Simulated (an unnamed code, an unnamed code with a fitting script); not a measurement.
# Mesh, cutoff and frequencies in RPA: CdS (Greenockite), part 2 of 3

How far must mesh and response cutoff go for RPA on CdS (Greenockite)?

unnamed code; EXX+RPA on LDA, plane waves, norm-conserving pseudopotentials.

So far. Step 7 (Response cutoff, 3×3×2 mesh, cutoffs to 240 eV, 890 …): Extrapolated from these cutoffs, the correlation energy is -19.76 eV per atom (fit error 0.20); such a limit moves with the range of cutoffs.

The database entry behind the starting cell differs from later determinations by our own check (about 0.35 % long), so it need not match the best structure at ambient conditions.

In doubt: RPA on norm-conserving files with a d shell is listed as unsure, so the values of those runs are not to be relied on.

## Step 8: Bands, 3×3×2 mesh, cutoffs to 160 eV, 41 empty bands

input.yaml reads:

```yaml
crystal:
  lattice:
    - [4.15, 0.0, 0.0]
    - [-2.075, 3.59400543, 0.0]
    - [0.0, 0.0, 6.737]
  atoms:
    - { symbol: Cd, position: [0.33333333, 0.66666667, 0.0] }
    - { symbol: Cd, position: [0.66666667, 0.33333333, 0.5] }
    - { symbol: S, position: [0.33333333, 0.66666667, 0.375] }
    - { symbol: S, position: [0.66666667, 0.33333333, 0.875] }
kpoints:
  mp_grid: { grid: [3, 3, 2] }
hamiltonian:
  xc: lda
  pseudopotentials: { kind: nc, xc_functional: pbe }
scf:
  occupations: { method: fixed }
  lower_state_search: "off"
  convergence: { dr2_threshold: 1.0e-09 }
output:
  rpa_energy:
    ecut_chi_ladder: [96, 112, 128, 144, 160]
    long_wavelength: optical_limit
    n_empty_bands: 41
basis:
  ecutwfc: 1071.0
  xc_grid: 3
```

The run is started by

```
dft run input.yaml --threads 4 --pin off --max-ram 18432MiB --backend cpu --events-out ev --progress --plain --runs-dir out
```

The program printed:

```text
[...]
Crystal: 4 atoms, lattice volume = 100.483 Å³
Basis set: ecut = 1071 eV, 7979 PW (Γ), exchange–correlation on 135×135×216 points (27 copies of the dense FFT grid, shifted against one another)
Bands: 32, of which v1, the nominal top of the filled ones, is band 26 counted from 1 (25 counted from 0)
Symmetry: 12 space group operations
[...]
k-points: 6 of 18
[...]
( 0.0000,  0.3333,  0.0000)    0.58275     0.059790           0.049100   0.030630
    ( 0.0000,  0.3333,  0.5000)    0.74636     0.091122           0.073321   0.049331
    ( 0.3333,  0.3333,  0.0000)    1.00935     0.145499           0.112532   0.085525
    ( 0.3333,  0.3333,  0.5000)    1.11186     0.167584           0.126941   0.101705
  core–valence xc dropped  : E_EXX =     -9535.042951 eV   E_EXX+RPA =     -9606.748204 eV
  core–valence xc semilocal: E_EXX =    -10072.911150 eV   E_EXX+RPA =    -10144.616403 eV
[key lines of the parts left out:]
SCF converged after 10 iterations
Free energy (F): -10120.343676 eV
Fermi energy:    6.643639 eV
```

Run time: 44 s. Hardware: 4 threads of Arm Neoverse V1, shared host; peak memory 0.77 GiB; 2.7 min of CPU time.

Numbers from this step:

| Property | Result |
| --- | --- |
| exact exchange energy | -888.9794 eV |
| RPA correlation energy | -71.7053 eV |

Extrapolated from these cutoffs, the correlation energy is -17.93 eV per atom (fit error 0.22); such a limit moves with the range of cutoffs.

## Step 9: Bands, 3×3×2 mesh, cutoffs to 160 eV, 43 empty bands, volume +5 %

input.yaml, as its differences from that of step 8:

```diff
@@ -2,5 +2,5 @@
   lattice:
-    - [4.15, 0.0, 0.0]
-    - [-2.075, 3.59400543, 0.0]
-    - [0.0, 0.0, 6.737]
+    - [4.2180448808, 0.0, 0.0]
+    - [-2.1090224404, 3.6529340254, 0.0]
+    - [0.0, 0.0, 6.8474622559]
   atoms:
@@ -23,3 +23,3 @@
     long_wavelength: optical_limit
-    n_empty_bands: 41
+    n_empty_bands: 43
 basis:
```

The program printed:

```text
[...]
Crystal: 4 atoms, lattice volume = 105.507 Å³
Basis set: ecut = 1071 eV, 8389 PW (Γ), exchange–correlation on 144×144×225 points (27 copies of the dense FFT grid, shifted against one another)
Bands: 32, of which v1, the nominal top of the filled ones, is band 26 counted from 1 (25 counted from 0)
Symmetry: 12 space group operations
[...]
k-points: 6 of 18
[...]
( 0.0000,  0.3333,  0.0000)    0.57335     0.058889           0.048628   0.030153
    ( 0.0000,  0.3333,  0.5000)    0.73432     0.089750           0.072721   0.048562
    ( 0.3333,  0.3333,  0.0000)    0.99306     0.143373           0.111780   0.084193
    ( 0.3333,  0.3333,  0.5000)    1.09392     0.165122           0.126246   0.100114
  core–valence xc dropped  : E_EXX =     -9535.162617 eV   E_EXX+RPA =     -9606.723905 eV
  core–valence xc semilocal: E_EXX =    -10072.983804 eV   E_EXX+RPA =    -10144.545091 eV
[key lines of the parts left out:]
SCF converged after 10 iterations
Free energy (F): -10120.225982 eV
Fermi energy:    5.975681 eV
```

The job ended after 50 s (4 threads; peak memory 0.83 GiB; 3.1 min of CPU time).

Numbers from this step:

- exact exchange energy: -887.9284 eV
- RPA correlation energy: -71.5613 eV

Extrapolated from these cutoffs, the correlation energy is -17.89 eV per atom (fit error 0.22); such a limit moves with the range of cutoffs.

## Step 10: Bands, 3×3×2 mesh, cutoffs to 160 eV, 139 empty bands

input.yaml, as its differences from that of step 9:

```diff
@@ -2,5 +2,5 @@
   lattice:
-    - [4.2180448808, 0.0, 0.0]
-    - [-2.1090224404, 3.6529340254, 0.0]
-    - [0.0, 0.0, 6.8474622559]
+    - [4.15, 0.0, 0.0]
+    - [-2.075, 3.59400543, 0.0]
+    - [0.0, 0.0, 6.737]
   atoms:
@@ -23,3 +23,3 @@
     long_wavelength: optical_limit
-    n_empty_bands: 43
+    n_empty_bands: 139
 basis:
```

The program printed:

```text
[...]
Crystal: 4 atoms, lattice volume = 100.483 Å³
Basis set: ecut = 1071 eV, 7979 PW (Γ), exchange–correlation on 135×135×216 points (27 copies of the dense FFT grid, shifted against one another)
Bands: 32, of which v1, the nominal top of the filled ones, is band 26 counted from 1 (25 counted from 0)
Symmetry: 12 space group operations
[...]
k-points: 6 of 18
[...]
( 0.0000,  0.3333,  0.0000)    0.58275     0.059790           0.058229   0.030698
    ( 0.0000,  0.3333,  0.5000)    0.74636     0.091122           0.088442   0.049436
    ( 0.3333,  0.3333,  0.0000)    1.00935     0.145499           0.140051   0.085706
    ( 0.3333,  0.3333,  0.5000)    1.11186     0.167584           0.160693   0.101917
  core–valence xc dropped  : E_EXX =     -9535.042951 eV   E_EXX+RPA =     -9606.357243 eV
  core–valence xc semilocal: E_EXX =    -10072.911150 eV   E_EXX+RPA =    -10144.225442 eV
[key lines of the parts left out:]
SCF converged after 10 iterations
Free energy (F): -10120.343676 eV
Fermi energy:    6.643639 eV
```

Run time: 74 s. Hardware: 4 threads; peak memory 1.5 GiB; 4.7 min of CPU time.

This step gave:

- exact exchange energy: -888.9794 eV
- RPA correlation energy: -71.3143 eV

Extrapolated from these cutoffs, the correlation energy is -17.83 eV per atom (fit error 0.23); such a limit moves with the range of cutoffs.

## Step 11: Bands, 3×3×2 mesh, cutoffs to 160 eV, 146 empty bands, volume +5 %

input.yaml, as its differences from that of step 10:

```diff
@@ -2,5 +2,5 @@
   lattice:
-    - [4.15, 0.0, 0.0]
-    - [-2.075, 3.59400543, 0.0]
-    - [0.0, 0.0, 6.737]
+    - [4.2180448808, 0.0, 0.0]
+    - [-2.1090224404, 3.6529340254, 0.0]
+    - [0.0, 0.0, 6.8474622559]
   atoms:
@@ -23,3 +23,3 @@
     long_wavelength: optical_limit
-    n_empty_bands: 139
+    n_empty_bands: 146
 basis:
```

The program printed:

```text
[...]
Crystal: 4 atoms, lattice volume = 105.507 Å³
Basis set: ecut = 1071 eV, 8389 PW (Γ), exchange–correlation on 144×144×225 points (27 copies of the dense FFT grid, shifted against one another)
Bands: 32, of which v1, the nominal top of the filled ones, is band 26 counted from 1 (25 counted from 0)
Symmetry: 12 space group operations
[...]
k-points: 6 of 18
[...]
( 0.0000,  0.3333,  0.0000)    0.57335     0.058889           0.057411   0.030221
    ( 0.0000,  0.3333,  0.5000)    0.73432     0.089750           0.087212   0.048668
    ( 0.3333,  0.3333,  0.0000)    0.99306     0.143373           0.138230   0.084375
    ( 0.3333,  0.3333,  0.5000)    1.09392     0.165122           0.158619   0.100327
  core–valence xc dropped  : E_EXX =     -9535.162617 eV   E_EXX+RPA =     -9606.323860 eV
  core–valence xc semilocal: E_EXX =    -10072.983804 eV   E_EXX+RPA =    -10144.145047 eV
[key lines of the parts left out:]
SCF converged after 10 iterations
Free energy (F): -10120.225982 eV
Fermi energy:    5.975681 eV
```

Wall time 84 s (4 threads); peak memory 1.6 GiB; 5.3 min of CPU time.

Numbers from this step:

- exact exchange energy: -887.9284 eV
- RPA correlation energy: -71.1612 eV

Extrapolated from these cutoffs, the correlation energy is -17.79 eV per atom (fit error 0.23); such a limit moves with the range of cutoffs.

## Step 12: k mesh, 2×2×1 mesh, cutoffs to 160 eV, 461 empty bands

input.yaml, the sections that differ from step 11:

```yaml
crystal:
  lattice:
    - [4.15, 0.0, 0.0]
    - [-2.075, 3.59400543, 0.0]
    - [0.0, 0.0, 6.737]
  atoms:
    - { symbol: Cd, position: [0.33333333, 0.66666667, 0.0] }
    - { symbol: Cd, position: [0.66666667, 0.33333333, 0.5] }
    - { symbol: S, position: [0.33333333, 0.66666667, 0.375] }
    - { symbol: S, position: [0.66666667, 0.33333333, 0.875] }
kpoints:
  mp_grid: { grid: [2, 2, 1] }
output:
  rpa_energy:
    ecut_chi_ladder: [96, 112, 128, 144, 160]
    long_wavelength: optical_limit
    n_empty_bands: 461
# hamiltonian, scf, basis: as in step 11
```

The program printed:

```text
[...]
Crystal: 4 atoms, lattice volume = 100.483 Å³
Basis set: ecut = 1071 eV, 7979 PW (Γ), exchange–correlation on 135×135×216 points (27 copies of the dense FFT grid, shifted against one another)
Bands: 32, of which v1, the nominal top of the filled ones, is band 26 counted from 1 (25 counted from 0)
Symmetry: 12 space group operations
[...]
k-points: 2 of 4
[...]
144.00      406.8            147.02        -60.441843
                  160.00      460.8            159.76        -62.309183
  E_c(E_cut→∞)            =       -72.405425 ± 0.853510 eV  (E_cut^-3/2 fit over 5 rungs)
[...]
( 0.0000,  0.5000,  0.0000)    0.87412     0.114759           0.114236   0.065239
  core–valence xc dropped  : E_EXX =     -9534.910589 eV   E_EXX+RPA =     -9607.316014 eV
  core–valence xc semilocal: E_EXX =    -10072.769687 eV   E_EXX+RPA =    -10145.175112 eV
[key lines of the parts left out:]
SCF converged after 10 iterations
Free energy (F): -10119.685948 eV
Fermi energy:    6.742795 eV
```

Run time: 24 s. Hardware: 4 threads; peak memory 1.5 GiB.

This step gave:

| Property | Result |
| --- | --- |
| exact exchange energy | -889.8302 eV |
| RPA correlation energy | -72.4054 eV |

Extrapolated from these cutoffs, the correlation energy is -18.10 eV per atom (fit error 0.21); such a limit moves with the range of cutoffs.

## Step 13: k mesh, 2×2×1 mesh, cutoffs to 160 eV, 484 empty bands, volume +5 %

input.yaml, as its differences from that of step 12:

```diff
@@ -2,5 +2,5 @@
   lattice:
-    - [4.15, 0.0, 0.0]
-    - [-2.075, 3.59400543, 0.0]
-    - [0.0, 0.0, 6.737]
+    - [4.2180448808, 0.0, 0.0]
+    - [-2.1090224404, 3.6529340254, 0.0]
+    - [0.0, 0.0, 6.8474622559]
   atoms:
@@ -23,3 +23,3 @@
     long_wavelength: optical_limit
-    n_empty_bands: 461
+    n_empty_bands: 484
 basis:
```

The program printed:

```text
[...]
Crystal: 4 atoms, lattice volume = 105.507 Å³
Basis set: ecut = 1071 eV, 8389 PW (Γ), exchange–correlation on 144×144×225 points (27 copies of the dense FFT grid, shifted against one another)
Bands: 32, of which v1, the nominal top of the filled ones, is band 26 counted from 1 (25 counted from 0)
Symmetry: 12 space group operations
[...]
k-points: 2 of 4
[...]
144.00      418.8            145.10        -60.017373
                  160.00      482.2            159.42        -62.122224
  E_c(E_cut→∞)            =       -71.860149 ± 0.914209 eV  (E_cut^-3/2 fit over 5 rungs)
[...]
( 0.0000,  0.5000,  0.0000)    0.86002     0.113023           0.112528   0.064217
  core–valence xc dropped  : E_EXX =     -9535.043509 eV   E_EXX+RPA =     -9606.903658 eV
  core–valence xc semilocal: E_EXX =    -10072.855245 eV   E_EXX+RPA =    -10144.715393 eV
[key lines of the parts left out:]
SCF converged after 10 iterations
Free energy (F): -10119.580051 eV
Fermi energy:    6.077472 eV
```

Elapsed: 29 s, on 4 threads; peak memory 1.8 GiB; 1.7 min of CPU time.

This step gave:

| Quantity | Value |
| --- | --- |
| exact exchange energy | -888.7910 eV |
| RPA correlation energy | -71.8601 eV |

Extrapolated from these cutoffs, the correlation energy is -17.97 eV per atom (fit error 0.23); such a limit moves with the range of cutoffs.

## Step 14: k mesh, 4×4×2 mesh, cutoffs to 160 eV, 461 empty bands

input.yaml, the sections that differ from step 13:

```yaml
crystal:
  lattice:
    - [4.15, 0.0, 0.0]
    - [-2.075, 3.59400543, 0.0]
    - [0.0, 0.0, 6.737]
  atoms:
    - { symbol: Cd, position: [0.33333333, 0.66666667, 0.0] }
    - { symbol: Cd, position: [0.66666667, 0.33333333, 0.5] }
    - { symbol: S, position: [0.33333333, 0.66666667, 0.375] }
    - { symbol: S, position: [0.66666667, 0.33333333, 0.875] }
kpoints:
  mp_grid: { grid: [4, 4, 2] }
output:
  rpa_energy:
    ecut_chi_ladder: [96, 112, 128, 144, 160]
    long_wavelength: optical_limit
    n_empty_bands: 461
# hamiltonian, scf, basis: as in step 13
```

The program printed:

```text
[...]
Crystal: 4 atoms, lattice volume = 100.483 Å³
Basis set: ecut = 1071 eV, 7979 PW (Γ), exchange–correlation on 135×135×216 points (27 copies of the dense FFT grid, shifted against one another)
Bands: 32, of which v1, the nominal top of the filled ones, is band 26 counted from 1 (25 counted from 0)
Symmetry: 12 space group operations
[...]
k-points: 8 of 32
[...]
( 0.0000,  0.2500,  0.5000)    0.63912     0.071128           0.070866   0.036960
    ( 0.2500,  0.2500,  0.0000)    0.75701     0.093451           0.093072   0.050642
    ( 0.0000,  0.5000,  0.0000)    0.87412     0.116408           0.115885   0.065663
    ( 0.2500,  0.2500,  0.5000)    0.88911     0.120642           0.120099   0.068474
  core–valence xc dropped  : E_EXX =     -9535.072919 eV   E_EXX+RPA =     -9606.255202 eV
  core–valence xc semilocal: E_EXX =    -10072.941132 eV   E_EXX+RPA =    -10144.123415 eV
[key lines of the parts left out:]
SCF converged after 10 iterations
Free energy (F): -10120.483581 eV
Fermi energy:    6.609540 eV
```

Run time: 6.2 min. Hardware: 4 threads; peak memory 4.6 GiB; 24 min of CPU time.

This step gave:

```
exact exchange energy  : -888.7236 eV
RPA correlation energy : -71.1823 eV
```

Extrapolated from these cutoffs, the correlation energy is -17.80 eV per atom (fit error 0.23); such a limit moves with the range of cutoffs.

## Step 15: k mesh, 4×4×2 mesh, cutoffs to 160 eV, 484 empty bands, volume +5 %

input.yaml, as its differences from that of step 14:

```diff
@@ -2,5 +2,5 @@
   lattice:
-    - [4.15, 0.0, 0.0]
-    - [-2.075, 3.59400543, 0.0]
-    - [0.0, 0.0, 6.737]
+    - [4.2180448808, 0.0, 0.0]
+    - [-2.1090224404, 3.6529340254, 0.0]
+    - [0.0, 0.0, 6.8474622559]
   atoms:
@@ -23,3 +23,3 @@
     long_wavelength: optical_limit
-    n_empty_bands: 461
+    n_empty_bands: 484
 basis:
```

The program printed:

```text
[...]
Crystal: 4 atoms, lattice volume = 105.507 Å³
Basis set: ecut = 1071 eV, 8389 PW (Γ), exchange–correlation on 144×144×225 points (27 copies of the dense FFT grid, shifted against one another)
Bands: 32, of which v1, the nominal top of the filled ones, is band 26 counted from 1 (25 counted from 0)
Symmetry: 12 space group operations
[...]
k-points: 8 of 32
[...]
( 0.0000,  0.2500,  0.5000)    0.62881     0.070045           0.069792   0.036385
    ( 0.2500,  0.2500,  0.0000)    0.74480     0.092049           0.091684   0.049854
    ( 0.0000,  0.5000,  0.0000)    0.86002     0.114662           0.114161   0.064639
    ( 0.2500,  0.2500,  0.5000)    0.87477     0.118836           0.118315   0.067408
  core–valence xc dropped  : E_EXX =     -9535.185673 eV   E_EXX+RPA =     -9606.276079 eV
  core–valence xc semilocal: E_EXX =    -10073.007431 eV   E_EXX+RPA =    -10144.097838 eV
[key lines of the parts left out:]
SCF converged after 9 iterations
Free energy (F): -10120.357411 eV
Fermi energy:    5.941783 eV
```

Elapsed: 7 min, on 4 threads; peak memory 5.1 GiB.

This step gave:

```
exact exchange energy  : -887.6785 eV
RPA correlation energy : -71.0904 eV
```

Extrapolated from these cutoffs, the correlation energy is -17.77 eV per atom (fit error 0.23); such a limit moves with the range of cutoffs.

## Step 16: Long-wave term, 3×3×2 mesh, cutoffs to 160 eV, 461 empty bands

input.yaml, the sections that differ from step 15:

```yaml
crystal:
  lattice:
    - [4.15, 0.0, 0.0]
    - [-2.075, 3.59400543, 0.0]
    - [0.0, 0.0, 6.737]
  atoms:
    - { symbol: Cd, position: [0.33333333, 0.66666667, 0.0] }
    - { symbol: Cd, position: [0.66666667, 0.33333333, 0.5] }
    - { symbol: S, position: [0.33333333, 0.66666667, 0.375] }
    - { symbol: S, position: [0.66666667, 0.33333333, 0.875] }
kpoints:
  mp_grid: { grid: [3, 3, 2] }
output:
  rpa_energy:
    ecut_chi_ladder: [96, 112, 128, 144, 160]
    long_wavelength: neglected
    n_empty_bands: 461
# hamiltonian, scf, basis: as in step 15
```

The program printed:

```text
[...]
Crystal: 4 atoms, lattice volume = 100.483 Å³
Basis set: ecut = 1071 eV, 7979 PW (Γ), exchange–correlation on 135×135×216 points (27 copies of the dense FFT grid, shifted against one another)
Bands: 32, of which v1, the nominal top of the filled ones, is band 26 counted from 1 (25 counted from 0)
Symmetry: 12 space group operations
[...]
k-points: 6 of 18
[...]
( 0.0000,  0.3333,  0.0000)    0.58275     0.059790           0.059574   0.030703
    ( 0.0000,  0.3333,  0.5000)    0.74636     0.091122           0.090754   0.049444
    ( 0.3333,  0.3333,  0.0000)    1.00935     0.145499           0.144770   0.085720
    ( 0.3333,  0.3333,  0.5000)    1.11186     0.167584           0.166668   0.101933
  core–valence xc dropped  : E_EXX =     -9535.577448 eV   E_EXX+RPA =     -9606.423034 eV
  core–valence xc semilocal: E_EXX =    -10073.445647 eV   E_EXX+RPA =    -10144.291233 eV
[key lines of the parts left out:]
SCF converged after 10 iterations
Free energy (F): -10120.343676 eV
Fermi energy:    6.643639 eV
```

It took 3.4 min on 4 threads; peak memory 4.9 GiB; 13 min of CPU time.

Numbers from this step:

* exact exchange energy: -889.5139 eV
* RPA correlation energy: -70.8456 eV

Extrapolated from these cutoffs, the correlation energy is -17.71 eV per atom (fit error 0.23); such a limit moves with the range of cutoffs.

## Step 17: Long-wave term, 3×3×2 mesh, cutoffs to 160 eV, 484 empty bands, volume +5 %

input.yaml, as its differences from that of step 16:

```diff
@@ -2,5 +2,5 @@
   lattice:
-    - [4.15, 0.0, 0.0]
-    - [-2.075, 3.59400543, 0.0]
-    - [0.0, 0.0, 6.737]
+    - [4.2180448808, 0.0, 0.0]
+    - [-2.1090224404, 3.6529340254, 0.0]
+    - [0.0, 0.0, 6.8474622559]
   atoms:
@@ -23,3 +23,3 @@
     long_wavelength: neglected
-    n_empty_bands: 461
+    n_empty_bands: 484
 basis:
```

The program printed:

```text
[...]
Crystal: 4 atoms, lattice volume = 105.507 Å³
Basis set: ecut = 1071 eV, 8389 PW (Γ), exchange–correlation on 144×144×225 points (27 copies of the dense FFT grid, shifted against one another)
Bands: 32, of which v1, the nominal top of the filled ones, is band 26 counted from 1 (25 counted from 0)
Symmetry: 12 space group operations
[...]
k-points: 6 of 18
[...]
( 0.0000,  0.3333,  0.0000)    0.57335     0.058889           0.058681   0.030226
    ( 0.0000,  0.3333,  0.5000)    0.73432     0.089750           0.089397   0.048676
    ( 0.3333,  0.3333,  0.0000)    0.99306     0.143373           0.142674   0.084388
    ( 0.3333,  0.3333,  0.5000)    1.09392     0.165122           0.164245   0.100342
  core–valence xc dropped  : E_EXX =     -9535.680465 eV   E_EXX+RPA =     -9606.374525 eV
  core–valence xc semilocal: E_EXX =    -10073.501652 eV   E_EXX+RPA =    -10144.195711 eV
[key lines of the parts left out:]
SCF converged after 10 iterations
Free energy (F): -10120.225982 eV
Fermi energy:    5.975681 eV
```

Run time: 4.1 min. Hardware: 4 threads; peak memory 5.5 GiB.

This step gave:

```yaml
exact_exchange_energy: -888.4463 eV
rpa_correlation_energy: -70.6941 eV
```

Extrapolated from these cutoffs, the correlation energy is -17.67 eV per atom (fit error 0.23); such a limit moves with the range of cutoffs.

[end of part 2 of 3]

[Paths, hosts, dates, memory and timing lines, banners, echoed tables and standing remarks are left out of the program output.]

[Logs are printed without paths, hosts, clocks, repeated set-up lines and the standing remarks that a program may print on its own settings, such as how far it seeks lower states.]

[Runs of the session that timed out or met a known fault of the program may be left out.]

[Hosts, paths, dates, database ids (printed as entryN), source tags and the programs' standing remarks are cut or masked in the printed files.]
